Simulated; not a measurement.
# LiH (001) on SrIrO3(001): work function and capacitance, part 7 of 7

Wanted: Δφ, ε and EOT of LiH (001) on SrIrO3(001).

Plane-wave DFT, LDA, built-in PAW (the session's first sound run).

So far. Step 22 (Field on, atoms free, 35 atoms, units 5, field -0.1 V/Å): The dipole is -0.393 e·Å.

## Step 24: The same run with other settings

This step: plane-wave DFT, LDA, built-in PAW.

System of this step: 1 unit of LiH (001) on SrIrO3(001). The cell holds 19 atoms: 3 Sr, 9 O, 3 Ir, 2 Li and 2 H. Its edges and angles: a = 4.080 Å, b = 4.080 Å, c = 29.622 Å, α = 90.0°, β = 90.0°, γ = 90.0°. Regions: metal, 15 atoms (3 Sr, 9 O and 3 Ir); film, 4 atoms (2 Li and 2 H). Vacuum lies along c.

A run with a changed input: it repeats the earlier run at 0.1 V/Å, 1 unit with efield.dipole_correction from true to false.

Contents of input.yaml:

```yaml
crystal:
  lattice:
    - [4.0800000039, 0.0, 0.0]
    - [0.0, 4.0800000039, 0.0]
    - [0.0, 0.0, 29.6224718662]
  atoms:
    - { symbol: Sr, position: [0.0, 0.0, 0.303823396] }
    - { symbol: O, position: [0.5, 0.5, 0.303823396] }
    - { symbol: Ir, position: [0.5, 0.5, 0.3687907755] }
    - { symbol: O, position: [0.0, 0.5, 0.3687907755] }
    - { symbol: O, position: [0.5, 0.0, 0.3687907755] }
    - { symbol: Sr, position: [0.0, 0.0, 0.4344930688] }
    - { symbol: O, position: [0.5, 0.5, 0.432893758] }
    - { symbol: Ir, position: [0.5, 0.5, 0.4963525082] }
    - { symbol: O, position: [0.0, 0.5, 0.4924170447] }
    - { symbol: O, position: [0.5, 0.0, 0.4924170447] }
    - { symbol: Sr, position: [0.0, 0.0, 0.5654988354] }
    - { symbol: O, position: [0.5, 0.5, 0.5592901481] }
    - { symbol: Ir, position: [0.5, 0.5, 0.6280233694] }
    - { symbol: O, position: [0.0, 0.5, 0.6172714901] }
    - { symbol: O, position: [0.5, 0.0, 0.6172714901] }
    - { symbol: Li, position: [0.5, 0.0, 0.6818706094] }
    - { symbol: Li, position: [0.0, 0.5, 0.6818706094] }
    - { symbol: H, position: [0.5, 0.5, 0.6823490689] }
    - { symbol: H, position: [0.0, 0.0, 0.6994858014] }
kpoints:
  mp_grid: { grid: [8, 8, 1] }
hamiltonian:
  xc: lda
scf:
  occupations: { method: fermi_dirac, width: 0.1 }
  convergence: { dr2_threshold: 1.0e-10 }
efield:
  axis: 3
  dipole_correction: false
  ramp_position: 0.9513
  ramp_width: 0.0606
  amplitude: 0.1
output:
  write_potential: true
  write_density: true
  volumetric_format: npy
```

Launch:

```
$ dft run input.yaml --threads 4 --pin off --max-ram 12288MiB --backend cpu --events-out ev --progress --plain --runs-dir out
```

Numbers of over 12 decimals in the logs are rounded to 6 here.

Output:

```text
[...]
Crystal: 19 atoms, lattice volume = 493.108 Å³
Basis set: ecut = 420 eV, 9643 PW (Γ)
Bands: 91, of which v1, the nominal top of the filled ones, is band 72 counted from 1 (71 counted from 0)
Symmetry: 8 space group operations
[...]
k-points: 15 of 64
[...]
SCF iter   1: F=—  HF=-50757.621811 eV  |F-HF|=—  |Δ(HF+E_count)|=         —  Δρ=1.77e-2  dr2=7.36e0  ethr=1.77e-3  p=-0.149 e·Å  V_vac-E_F(+/−)=4.22/1.37 eV  ⟨swp⟩=9.1  Hψ=7225  notcnv=0  defer=69
[...]
SCF iter  18: F=-50757.343693 eV  HF=-50757.343693 eV  |F-HF|=1.38e-10  |Δ(HF+E_count)|=  1.82e-10  Δρ=8.25e-8  dr2=8.93e-11  ethr=1.00e-12  p=-0.231 e·Å  V_vac-E_F(+/−)=4.58/1.65 eV  ⟨swp⟩=16.1  Hψ=6415  notcnv=0
SCF 1 converged in 18 iterations: F = -50757.343693 eV  dr2 = 8.93e-11
[...]
SCF converged after 18 iterations
Free energy (F): -50757.343693 eV
[...]
Internal energy: -50756.952671 eV  (E = F + TS)
E sigma→0 (E₀):  -50757.148182 eV
Entropy (-TS):   -0.391022 eV (-20.580 meV/atom)
Fermi energy:    3.213096 eV
Dipole field:    D = -0.084649 V/Å  (p = -0.230676 e·Å, saw-weighted)
Work function:   not extracted (applied field tilts the vacuum); planar V_es + V_field profile in the machine report
[...]
--- Band table (eV; the first three rows and the last of 15) ---
  k-point 0: bands = [... 68 lower, 1.6657, 2.1379, 2.1379, 2.5616, 2.5746, 3.1973, 3.1973, 3.2263, ... 15 higher]
  k-point 1: bands = [... 68 lower, 1.6580, 2.0663, 2.1263, 3.0172, 3.0562, 3.1879, 3.2119, 3.5244, ... 15 higher]
  k-point 2: bands = [... 68 lower, 2.0863, 2.2213, 2.2574, 3.1237, 3.1679, 3.3106, 3.4938, 3.8857, ... 15 higher]
  k-point 14: bands = [... 68 lower, 3.3332, 3.5201, 3.6451, 3.6451, 3.7011, 5.3324, 6.2712, 6.2712, ... 15 higher]
```

Wall time 40 s (4 threads of Arm Neoverse V1, shared host); peak memory 1.6 GiB; 2.7 min of CPU time.

```csv
quantity,this run,earlier run,difference
dipole along the normal (e·Å),-0.2307,-0.1074,-0.12
```

With the dipole correction off, the periodic images add a field of their own to the typed one.

It moves by -0.123 e·Å.

These numbers are not those of the isolated slab.

## Step 25: A changed input

This step: plane-wave DFT, LDA, built-in PAW, but for the change named below.

Another changed input: it repeats the earlier run at 0.1 V/Å, 1 unit with hamiltonian.xc from lda to pbesol, scf.eigensolver.kind to davidson, scf.occupations.method from fermi_dirac to gaussian and scf.occupations.width from 0.1 to 0.15.

input.yaml, as its differences from that of step 24:

```diff
@@ -28,9 +28,10 @@
 hamiltonian:
-  xc: lda
+  xc: pbesol
 scf:
-  occupations: { method: fermi_dirac, width: 0.1 }
+  occupations: { method: gaussian, width: 0.15 }
   convergence: { dr2_threshold: 1.0e-10 }
+  eigensolver: { kind: davidson }
 efield:
   axis: 3
-  dipole_correction: false
+  dipole_correction: true
   ramp_position: 0.9513
```

Output:

```text
[...]
Crystal: 19 atoms, lattice volume = 493.108 Å³
Basis set: ecut = 420 eV, 9643 PW (Γ)
Bands: 91, of which v1, the nominal top of the filled ones, is band 72 counted from 1 (71 counted from 0)
Symmetry: 8 space group operations
[...]
k-points: 15 of 64
[...]
SCF iter  34: F=-51360.132712 eV  HF=-51360.132712 eV  |F-HF|=1.67e-10  |Δ(HF+E_count)|=  3.64e-11  Δρ=9.94e-8  dr2=6.41e-11  ethr=3.39e-12 (applied; sched 1.00e-12)  p=-0.121 e·Å  D=-4.43e-2 V/Å  ΔV_dip=1.31 eV  dr2_dipole=1.63e-12  V_vac-E_F(+/−)=4.94/0.90 eV  ⟨swp⟩=2.2  Hψ=2473  notcnv=0
[...]
SCF 1 converged in 34 iterations: F = -51360.132712 eV  dr2 = 6.41e-11
[...]
SCF converged after 34 iterations
Free energy (F): -51360.132712 eV
[...]
Internal energy: -51359.969530 eV  (E = F + TS)
E sigma→0 (E₀):  -51360.051121 eV
Entropy (-TS):   -0.163182 eV (-8.589 meV/atom)
Fermi energy:    3.409597 eV
Dipole field:    D = -0.044279 V/Å  (p = -0.120665 e·Å, saw-weighted, corrected)
Work function:   not extracted (applied field tilts the vacuum); planar V_es + V_field profile in the machine report
[...]
--- Band table (eV; the first three rows and the last of 15) ---
  k-point 0: bands = [... 68 lower, 1.8849, 2.3388, 2.3388, 2.7729, 2.7988, 3.3949, 3.3949, 3.4427, ... 15 higher]
  k-point 1: bands = [... 68 lower, 1.8737, 2.2680, 2.3274, 3.2261, 3.2797, 3.3855, 3.4158, 3.6082, ... 15 higher]
  k-point 2: bands = [... 68 lower, 2.2894, 2.4341, 2.4620, 3.3264, 3.3656, 3.5233, 3.7101, 4.0334, ... 15 higher]
  k-point 14: bands = [... 68 lower, 3.5378, 3.7242, 3.8441, 3.8441, 3.9134, 5.5762, 6.4929, 6.4929, ... 15 higher]
```

The job ended after 72 s (4 threads; peak memory 1.6 GiB; 4.8 min of CPU time).

This step gave:

```
energy at zero smearing : -51360.0511 eV
dipole along the normal : -0.1207 e·Å
```

```csv
quantity,this run,earlier run,difference
dipole along the normal (e·Å),-0.1207,-0.1074,-0.013
```

It moves by -0.0133 e·Å.

## Step 26: What came out

- work function of the strained metal: 5.35 eV
- work function with 1 unit: 4.48 eV
- work function with 2 units: 3.56 eV
- work function with 3 units: 3.80 eV
- work function with 5 units: 3.78 eV

**Reading.** The thickest film changes the work function by -1.58 eV, to 3.78 eV; no ε of the film was obtained. The change is set by the first layers and then levels off. A fall is what compression of the metal's electron tail, or electrons passing from film to metal, would give. In some field runs the program warns of electrons in the vacuum, so the response of those films is left out. Film thickness counts from the metal's top layer to the film's top atom, and the fit includes the thinnest film, which has no interior. The metal is strained by 3.3 % against its tabulated lattice to fit the film, and one registry was run. In 6 runs of the series (0.1 V/Å) the program warns that electrons reach the sawtooth's ramp, which makes dipole and work function less sure.

[Logs are printed without paths, hosts, clocks, repeated set-up lines and the standing remarks that a program may print on its own settings, such as how far it seeks lower states.]

[Hosts, paths, dates, database ids (printed as entryN), source tags and the programs' standing remarks are cut or masked in the printed files.]

[Maps of the electrostatic potential energy from the program leave out the sawtooth potential of an applied field or a dipole correction, so their vacuum need not be flat; planar profiles and work functions include it.]
